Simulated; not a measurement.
## Gaps and decay in MgBr2/SnS2 stacks

Aim: gap, minibands and decay constants of MgBr2/SnS2 superlattices of several periods. The crystals are MgBr2 1T layers and SnS2 1T layers, on a common net of side 3.755 Å (-2.0 % and +2.0 % against typed lattice constants near PBE's). Layer spacings come from each crystal relaxed along the normal on that net, and the joins take the mean spacing. The stacks are then relaxed. The first steps treat the bulk crystals alone.

Main program and level: unnamed code; PBE+D3(BJ) DFT, plane waves, PAW files, in the first sound run; inputs show where later runs differ.

Most raw output is cut from this account.

## 1. Set-up

Symmetry: P-3m1, No. 164, trigonal system. Conventional cell: a = 3.755 Å, b = 3.755 Å, c = 6.260 Å, α = 90.00°, β = 90.00°, γ = 120.00°. Nearest to Br lie 3 Mg at 2.64 Å. Mg has 6 Br at 2.64 Å nearest. Farther neighbours and most contacts between anions are not listed.

Coordinates:

```cif
data_structure
_symmetry_space_group_name_H-M 'P-3m1'
_symmetry_Int_Tables_number 164
_cell_length_a 3.7550
_cell_length_b 3.7550
_cell_length_c 6.2600
_cell_angle_alpha 90.000
_cell_angle_beta 90.000
_cell_angle_gamma 120.000
_cell_volume 76.44
loop_
_atom_site_label
_atom_site_type_symbol
_atom_site_symmetry_multiplicity
_atom_site_Wyckoff_symbol
_atom_site_fract_x
_atom_site_fract_y
_atom_site_fract_z
_atom_site_occupancy
Br1 Br 2 d 0.33333 0.66667 0.76038 1
Mg1 Mg 1 a 0.00000 0.00000 0.00000 1
```

## 2. Relaxing along the normal, strain -0.0196, crystal MgBr2 1T layers

The crystal is held to the common net and relaxed along the normal.

Contents of input.yaml:

```yaml
crystal:
  lattice:
    - [3.755, 0.0, 0.0]
    - [-1.8775, 3.2519253912, 0.0]
    - [0.0, 0.0, 6.26]
  atoms:
    - { symbol: Br, position: [0.3333333333, 0.6666666667, 0.0] }
    - { symbol: Mg, position: [0.0, 0.0, 0.2396166134] }
    - { symbol: Br, position: [0.6666666667, 0.3333333333, 0.4792332268] }
kpoints:
  mp_grid: { grid: [8, 8, 4] }
scf:
  occupations: { method: fixed }
  max_iter: 120
hamiltonian:
  xc: pbe
  dispersion: d3bj
output: {}
relax:
  f_tol: 0.01
  max_steps: 40
  cell: { fix: [a, b, angles] }
```

The run is started by

```console
$ dft run input.yaml --threads 4 --pin off --max-ram 10240MiB --backend cpu --events-out ev --progress --plain --runs-dir out
```

Elapsed: 2.4 s, on 4 threads of Intel Xeon Platinum 8488C (Sapphire Rapids), shared host; peak memory 0.42 GiB; 7.8 s of CPU time.

The steps of the relaxation:

```
step  energy less that of the first step (eV)  largest force component (eV/Å)  pressure (GPa)  volume (Å³)
   1                                   0.0000                          0.2211            1.81        76.44
   2                                  -0.0010                          0.2049            0.38        76.60
   3                                  -0.0075                          0.0044            0.94        77.06
   4                                  -0.0076                          0.0016            0.92        77.29
   5                                  -0.0076                          0.0003            0.89        77.43
  6*                                  -0.0077                          0.0002            0.89        77.43
```

Relaxation steps marked * repeat the geometry before them on a plane-wave basis chosen anew for their cell, so energy and pressure can jump there.

The run keeps the 12 symmetry operations that it works with, so distortions that break them were not tested.

```
conventional cell, symmetrised  before  after  change
                         a (Å)   3.755  3.755  -0.0 %
                         b (Å)   3.755  3.755  -0.0 %
                         c (Å)   6.260  6.341  +1.3 %
              volume (Å³/atom)   25.48  25.81  +1.3 %
```

The atoms that moved most (Å, as changes of fractional coordinates times the final cell):

```
atom     dx     dy      dz  length
 Br1  0.000  0.000  -0.015   0.015
 Br3  0.000  0.000   0.015   0.015
```

Final coordinates:

```xyz
3
Lattice="3.7550 0.0000 0.0000 -1.8775 3.2519 0.0000 0.0000 0.0000 6.3406" Properties=species:S:1:pos:R:3 pbc="T T T"
Br    0.0000    2.1680   -0.0152
Mg    0.0000    0.0000    1.5193
Br    1.8775    1.0840    3.0539
```

Numbers from this step:

```yaml
free_energy: -7495.4177 eV
fermi_energy: 2.964 eV
pressure: 0.8888 GPa
```

The relaxation ends with a largest force component of 2.3e-4 eV/Å.

## 3. The bulk crystal and its band edges, strain -0.0196, crystal MgBr2 1T layers

This step: PBE DFT, plane waves, PAW files.

The band edges of this cell are searched, off the mesh as well.

Contents of input.yaml:

```yaml
crystal:
  lattice:
    - [3.755, 0.0, 0.0]
    - [-1.8775, 3.2519253912, 0.0]
    - [0.0, 0.0, 6.3406412155]
  atoms:
    - { symbol: Br, position: [0.3333333333, 0.6666666667, -0.0024002875] }
    - { symbol: Mg, position: [0.0, 0.0, 0.2396166134] }
    - { symbol: Br, position: [0.6666666667, 0.3333333333, 0.4816335143] }
kpoints:
  mp_grid: { grid: [8, 8, 4] }
  band_path: { path: [VBM, CBM], npoints: 24 }
scf:
  occupations: { method: fixed }
  max_iter: 120
hamiltonian:
  xc: pbe
output:
  eigenvalues: true
checkpoint:
  write: MgBr2.run
  compress: false
  write_wavefunctions: false
```

It took 1.4 s on 4 threads; peak memory 0.39 GiB.

This step gave:

```yaml
free_energy: -7494.6116 eV
gap_on_the_k_mesh: 4.555 eV
gap_on_path: 4.555 eV, by band count; negative where bands overlap
edge_places_on_path: 0, 0 1/A along the path
```

Levels at VBM (eV): -3.55, -0.39, -0.39, -0.06, 0.00, 0.00, 4.55, 6.15.

The searched edges give 4.55 eV, as on the mesh.

## 4. Relaxing along the normal, strain 0.0204, crystal SnS2 1T layers

This step: PBE+D3(BJ) DFT, plane waves, PAW files.

System of this step: SnS2. Symmetry: P-3m1, No. 164, trigonal system. The conventional cell has a = 3.755 Å, b = 3.755 Å, c = 5.900 Å, α = 90.00°, β = 90.00°, γ = 120.00°. S has 3 Sn at 2.62 Å nearest. Sn has 6 S at 2.62 Å nearest. Farther neighbours and most contacts between anions are not listed.

Contents of input.yaml:

```yaml
crystal:
  lattice:
    - [3.755, 0.0, 0.0]
    - [-1.8775, 3.2519253912, 0.0]
    - [0.0, 0.0, 5.9]
  atoms:
    - { symbol: S, position: [0.3333333333, 0.6666666667, 0.0] }
    - { symbol: Sn, position: [0.0, 0.0, 0.2508474576] }
    - { symbol: S, position: [0.6666666667, 0.3333333333, 0.5016949153] }
kpoints:
  mp_grid: { grid: [8, 8, 4] }
scf:
  occupations: { method: fixed }
  max_iter: 120
hamiltonian:
  xc: pbe
  dispersion: d3bj
output: {}
relax:
  f_tol: 0.01
  max_steps: 40
  cell: { fix: [a, b, angles] }
```

The job ended after 3.1 s (4 threads; peak memory 0.45 GiB; 10 s of CPU time).

The steps of the relaxation:

```
step  energy less that of the first step (eV)  largest force component (eV/Å)  pressure (GPa)  volume (Å³)
   1                                   0.0000                          0.2607           -3.53        72.04
   2                                   0.0026                          0.3997           -0.81        70.69
   3                                  -0.0102                          0.0261           -2.57        71.39
   4                                  -0.0147                          0.0279           -2.11        69.94
   5                                  -0.0155                          0.0103           -1.99        69.16
   6                                  -0.0155                          0.0015           -2.06        69.28
  7*                                  -0.0149                          0.0018           -2.06        69.28
```

Relaxation steps marked * repeat the geometry before them on a plane-wave basis chosen anew for their cell, so energy and pressure can jump there. Relaxation step 2 was tried and not accepted.

The run keeps the 12 symmetry operations that it works with, so distortions that break them were not tested.

```
conventional cell, symmetrised  before  after  change
                         a (Å)   3.755  3.755  -0.0 %
                         b (Å)   3.755  3.755  -0.0 %
                         c (Å)   5.900  5.674  -3.8 %
              volume (Å³/atom)   24.01  23.09  -3.8 %
```

The atoms that moved most (Å, as changes of fractional coordinates times the final cell):

```
atom     dx     dy      dz  length
  S3  0.000  0.000   0.025   0.025
  S1  0.000  0.000  -0.025   0.025
```

The relaxed structure:

```cif
data_structure
_symmetry_space_group_name_H-M 'P 1'
_symmetry_Int_Tables_number 1
_cell_length_a 3.7550
_cell_length_b 3.7550
_cell_length_c 5.6735
_cell_angle_alpha 90.000
_cell_angle_beta 90.000
_cell_angle_gamma 120.000
_cell_volume 69.28
loop_
_atom_site_label
_atom_site_type_symbol
_atom_site_fract_x
_atom_site_fract_y
_atom_site_fract_z
_atom_site_occupancy
S1 S 0.33333 0.66667 0.99568 1
Sn2 Sn 0.00000 0.00000 0.25085 1
S3 S 0.66667 0.33333 0.50601 1
```

This step gave:

| Property | Result |
| --- | --- |
| free energy | -7830.3678 eV |
| Fermi energy | 6.637 eV |
| pressure | -2.057 GPa |

The relaxation ends with a largest force component of 0.0018 eV/Å.

## 5. The bulk crystal and its band edges, strain 0.0204, crystal SnS2 1T layers

This step: PBE DFT, plane waves, PAW files.

The band edges of the next crystal.

Contents of input.yaml:

```yaml
crystal:
  lattice:
    - [3.755, 0.0, 0.0]
    - [-1.8775, 3.2519253912, 0.0]
    - [0.0, 0.0, 5.6735024973]
  atoms:
    - { symbol: S, position: [0.3333333333, 0.6666666667, -0.0043195584] }
    - { symbol: Sn, position: [0.0, 0.0, 0.2508474576] }
    - { symbol: S, position: [0.6666666667, 0.3333333333, 0.5060144737] }
kpoints:
  mp_grid: { grid: [8, 8, 4] }
  band_path: { path: [VBM, CBM], npoints: 24 }
scf:
  occupations: { method: fixed }
  max_iter: 120
hamiltonian:
  xc: pbe
output:
  eigenvalues: true
checkpoint:
  write: SnS2.run
  compress: false
  write_wavefunctions: false
```

It took 1.8 s on 4 threads; peak memory 0.4 GiB; 5.8 s of CPU time.

Numbers from this step:

| Quantity | Value |
| --- | --- |
| free energy | -7829.4060 eV |
| gap on the k-mesh | 1.045 eV |
| gap on path | 0.9580 eV, by band count; negative where bands overlap |
| edge places on path | 0, 0.9066 1/A along the path |

Electronic bands along the path, in eV, zero at the Fermi level (highest filled level under fixed occupations); v1 is the highest filled band, c1 the lowest empty one:

```
  point     v4     v3     v2     v1    c1    c2    c3    c4
    VBM  -1.11  -0.91  -0.91   0.00  1.09  3.00  4.84  4.84
halfway  -2.21  -2.09  -0.67  -0.54  1.85  4.21  5.68  5.71
    CBM  -2.76  -2.27  -1.01  -0.94  0.96  4.29  6.24  6.34
```

The searched edges give 0.958 eV, under the 1.05 eV of the mesh, which misses an edge.

## 6. Relaxation, stack MgBr2 3 / SnS2 6, atomic layers of each crystal 3×6

This step: PBE+D3(BJ) DFT, plane waves, PAW files.

System of this step: MgBr2 (3) / SnS2 (6). The cell holds 9 atoms: 2 Br, 1 Mg, 4 S and 2 Sn. Cell: a = 3.755 Å, b = 3.755 Å, c = 17.688 Å, α = 90.0°, β = 90.0°, γ = 120.0°. Regions: 0: MgBr2, 3 atoms (2 Br and 1 Mg); 1: SnS2, 6 atoms (4 S and 2 Sn). The structure's axis is c.

The stack is relaxed at a fixed cell, since the spacings at the joins were only estimated. The total length stays as laid.

Contents of input.yaml:

```yaml
crystal:
  lattice:
    - [3.755, 0.0, 0.0]
    - [-1.8775, 3.2519253912, 0.0]
    - [0.0, 0.0, 17.6876462101]
  atoms:
    - { symbol: Br, position: [0.3333333333, 0.6666666667, 0.0] }
    - { symbol: Mg, position: [0.0, 0.0, 0.0867578602] }
    - { symbol: Br, position: [0.6666666667, 0.3333333333, 0.1735157203] }
    - { symbol: S, position: [0.3333333333, 0.6666666667, 0.3445299289] }
    - { symbol: Sn, position: [0.0, 0.0, 0.4263774899] }
    - { symbol: S, position: [0.6666666667, 0.3333333333, 0.5082250509] }
    - { symbol: S, position: [0.3333333333, 0.6666666667, 0.6652906694] }
    - { symbol: Sn, position: [0.0, 0.0, 0.7471382305] }
    - { symbol: S, position: [0.6666666667, 0.3333333333, 0.8289857915] }
kpoints:
  mp_grid: { grid: [8, 8, 2] }
scf:
  occupations: { method: fixed }
  max_iter: 120
hamiltonian:
  xc: pbe
  dispersion: d3bj
output:
  eigenvalues: false
  forces: true
relax:
  f_tol: 0.02
  max_steps: 40
```

Wall time 5.7 s (4 threads); peak memory 0.71 GiB.

Step by step:

```
step  energy less that of the first step (eV)  largest force component (eV/Å)
   1                                   0.0000                          0.0382
   2                                   0.0089                          0.0798
   3                                  -0.0011                          0.0153
```

Relaxation step 2 was tried and not accepted.

The run keeps the 12 symmetry operations that it works with, so distortions that break them were not tested.

The atoms that moved most (Å):

```
atom     dx     dy      dz  length
  S9  0.000  0.000  -0.030   0.030
  S4  0.000  0.000   0.030   0.030
 Sn8  0.000  0.000  -0.028   0.028
 Sn5  0.000  0.000   0.028   0.028
  S6  0.000  0.000   0.026   0.026
  S7  0.000  0.000  -0.026   0.026
```

Numbers from this step:

- free energy: -23156.1282 eV
- Fermi energy: 5.393 eV

The largest force component on a free atom ends at 0.015 eV/Å.

## 7. Band edges of the superlattice, atomic layers of each crystal 3×6

This step: PBE DFT, plane waves, PAW files.

The band edges of this cell are searched, off the mesh as well. The next step's energy window follows from its gap.

Contents of input.yaml:

```yaml
crystal:
  lattice:
    - [3.755, 0.0, 0.0]
    - [-1.8775, 3.2519253912, 0.0]
    - [0.0, 0.0, 17.6876462101]
  atoms:
    - { symbol: Br, position: [0.3333333333, 0.6666666667, 0.0002412342] }
    - { symbol: Mg, position: [0.0, 0.0, 0.0867578602] }
    - { symbol: Br, position: [0.6666666667, 0.3333333333, 0.1732744862] }
    - { symbol: S, position: [0.3333333333, 0.6666666667, 0.3462426887] }
    - { symbol: Sn, position: [0.0, 0.0, 0.4279554859] }
    - { symbol: S, position: [0.6666666667, 0.3333333333, 0.5096677166] }
    - { symbol: S, position: [0.3333333333, 0.6666666667, 0.6638480038] }
    - { symbol: Sn, position: [0.0, 0.0, 0.7455602345] }
    - { symbol: S, position: [0.6666666667, 0.3333333333, 0.8272730317] }
kpoints:
  mp_grid: { grid: [8, 8, 2] }
  band_path: { path: [VBM, CBM], npoints: 24 }
scf:
  occupations: { method: fixed }
  max_iter: 120
hamiltonian:
  xc: pbe
output:
  eigenvalues: true
  write_potential: true
  write_density: true
  volumetric_format: npy
  elf: true
```

Elapsed: 12 s, on 4 threads; peak memory 0.7 GiB; 45 s of CPU time.

This step gave:

* free energy: -23153.4072 eV
* gap on the k-mesh: 1.343 eV
* gap on path: 1.333 eV, by band count; negative where bands overlap
* edge places on path: 0, 0.7919 1/A along the path

The electronic bands at the labelled points (eV, zero at the Fermi level (highest filled level under fixed occupations); v1 is the highest filled band, c1 the lowest empty one):

```
  point     v4     v3     v2     v1    c1    c2    c3    c4
    VBM  -0.65  -0.50  -0.45   0.01  2.21  2.48  3.89  3.91
halfway  -0.73  -0.57  -0.36  -0.25  1.78  2.15  4.56  4.74
    CBM  -0.79  -0.69  -0.58  -0.42  1.34  1.45  4.37  4.39
```

Electrostatic potential energy in the ca plane at fractional y = 0.000, with atoms of Mg and Sn within 0.2 Å of it. With pseudopotentials it is smooth inside the atoms' cores, unlike the true potential.

Ten even steps from '0' (-14 eV) to '9' (11 eV), each cell a mean:
```
86100058999999973299427999999733993379999999
87522478999999986212158999999862221589999999
88776788899999987654678899999876546788999998
78888887789999877888887899998788888878999987
77888887789999877888877899998778888778999987
88888888899999888777788899998887777888999998
88655678999999987422478999999874224789999999
87300268999999985156147999999841561489999999
86000058999999973499527999999724995279999999
```
Columns run along c (17.7 Å; values clipped at the 3rd and 97th percentile), rows up along a (3.8 Å). Atoms in or near the plane, at fractional coordinates: Mg at (0.09, 0.00), Sn at (0.43, 0.00), Sn at (0.75, 0.00).

Valence density in the ca plane at fractional y = 0.000, with atoms of Mg and Sn within 0.2 Å of it. It is the smooth field of the valence electrons, not physical close to the nuclei.

Ten steps, logarithmic in the rise over the least value, from '0' (0 e/Å³) to '9' (20 e/Å³), each cell a mean:
```
00388400000000002578521000000025885210000000
00123100000000011344311000000113443110000000
11100111100000111112111100001111221111000001
21100112210000111111111110011111111111100011
22100112210001121111112110011211111121100012
11100111110000111111111100001111111111000011
11111111100000011233211000000112332110000001
00266200000000001466421000000124664210000000
00499500000000002688621000000026886210000000
```
Columns run along c (17.7 Å), rows up along a (3.8 Å). Atoms in or near the plane, at fractional coordinates: Mg at (0.09, 0.00), Sn at (0.43, 0.00), Sn at (0.75, 0.00).

ELF in the ca plane at fractional y = 0.000, with atoms of Mg and Sn within 0.2 Å of it. It is the smooth field of the valence electrons, not physical close to the nuclei.

Ten even steps from '0' (0.00) to '9' (0.80), each cell a mean:
```
10244301000000022200232000000222002220000000
43012024320001233322333210012333223332100013
87410378762004666422356630036664223666410157
99621599984016887522478861158875224788720389
99621699984017988521478861168875214789720389
98611589973015787422478751147874224788610279
65200156641002454333345420024543333454200135
21144112100000123211232100001232112321000001
00333400000000012200132000000131001320000000
```
Columns run along c (17.7 Å), rows up along a (3.8 Å). Atoms in or near the plane, at fractional coordinates: Mg at (0.09, 0.00), Sn at (0.43, 0.00), Sn at (0.75, 0.00).

The searched edges give 1.33 eV, against 1.34 eV on the mesh.

(Part 1 of 3 ends here.)

[Logs are printed without paths, hosts, clocks, repeated set-up lines and the standing remarks that a program may print on its own settings, such as how far it seeks lower states.]

[Hosts, paths, dates, database ids (printed as entryN), source tags and the programs' standing remarks are cut or masked in the printed files.]
